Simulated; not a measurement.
# Gap against volume in random alloy of the tetragonal HfO2 with Si on Hf sites line, x = 0.0625 (96 atoms)

The cell holds 96 atoms: 30 Hf, 64 O and 2 Si. Cell: a = 10.189 Å, b = 10.068 Å, c = 10.518 Å, α = 84.8°, β = 92.6°, γ = 91.4°. It derives from HfO2 (tetragonal HfO2 with Si on Hf sites) and SiO2, repeated 2×2×2. The starting structure: Tetragonal HfO2 with Si on Hf sites: 96 atoms, 2 of 32 Hf sites given to Si at random, cell and internal coordinates interpolated linearly between the end members (Vegard's rule); not relaxed, displaced by a Gaussian of 0.02 Å. Lattice constants are starting values near those of PBE.

Calculated with an electronic-structure code: Kohn-Sham DFT, r2SCAN, PAW (set soft_2), plane waves; cutoff 500 eV, Γ point, fixed occupations. The relaxed cell was scaled evenly and the atoms were relaxed at each volume. The gap is that between the highest filled and the lowest empty Kohn-Sham level on the run's k-points.

| volume (Å³/atom) | gap (eV) |
| --- | --- |
| 10.063 | 5.115 |
| 10.510 | ? |
| 10.845 | 5.110 |
| 11.181 | 5.098 |
| 11.516 | 5.046 |
| 11.851 | 5.059 |

**Question.** Fit a straight line in ln V to the rows given and interpolate to the withheld row.

**Working.**

A volume deformation potential makes the spacing linear in u = ln(V/V0), with V0 = 11.181 Å³ the relaxed volume; v is the spacing.

```
u = ln(V/V0)  v (eV)
   -0.105360  5.1154
  -0.0304601  5.1098
           0  5.0977
   0.0295588  5.0463
   0.0582686  5.0593
```

With n = 5: mean u = -0.00959850, mean v = 5.0857, Σ(u − ū)² = 0.015837, Σ(u − ū)(v − v̄) = -0.0065662. Slope b = -0.0065662 / 0.015837 = -0.41462; intercept a = v̄ − b ū = 5.0817.

At the withheld volume u = -0.06187, and v = a + b u.

Prediction at 10.510: 5.107 eV. The run gave 5.115 eV, so the fit is low by 0.0078 eV (0.15 % of the value).

The rows follow a line only loosely (correlation 0.86 in size over all rows, under the 0.97 asked here), so the slope of -0.41 eV is a mean trend and no deformation potential. Among the rows given, the largest miss of the fit is at 11.516, by 0.023 eV (34 % of the range of the table).

Limits: The table spans 16 % in volume, wide for a linear law. Semilocal functionals tend to put gaps under measured ones. Only the Γ point is sampled. Atoms move by up to 0.5 Å in these relaxations, so the structure changes along the series. The mesh needn't hold the band edges. Spin–orbit coupling is left out, which matters for the levels of the heavy elements.

Measured cost of this study's runs, whether or not they are used above (r2SCAN, Hf15SiO32, 96 atoms, k-mesh 1×1×1, cutoff 500 eV), all on 4 threads of Arm Neoverse V1, shared host:

| run | runs | wall time |
| --- | --- | --- |
| SCF and DOS | 1 | 98 s |
| relaxation of atoms | 5 | 5.5 to 8.8 min each |

[Logs are printed without paths, hosts, clocks, repeated set-up lines and the standing remarks that a program may print on its own settings, such as how far it seeks lower states.]

[Hosts, paths, dates, database ids (printed as entryN), source tags and the programs' standing remarks are cut or masked in the printed files.]
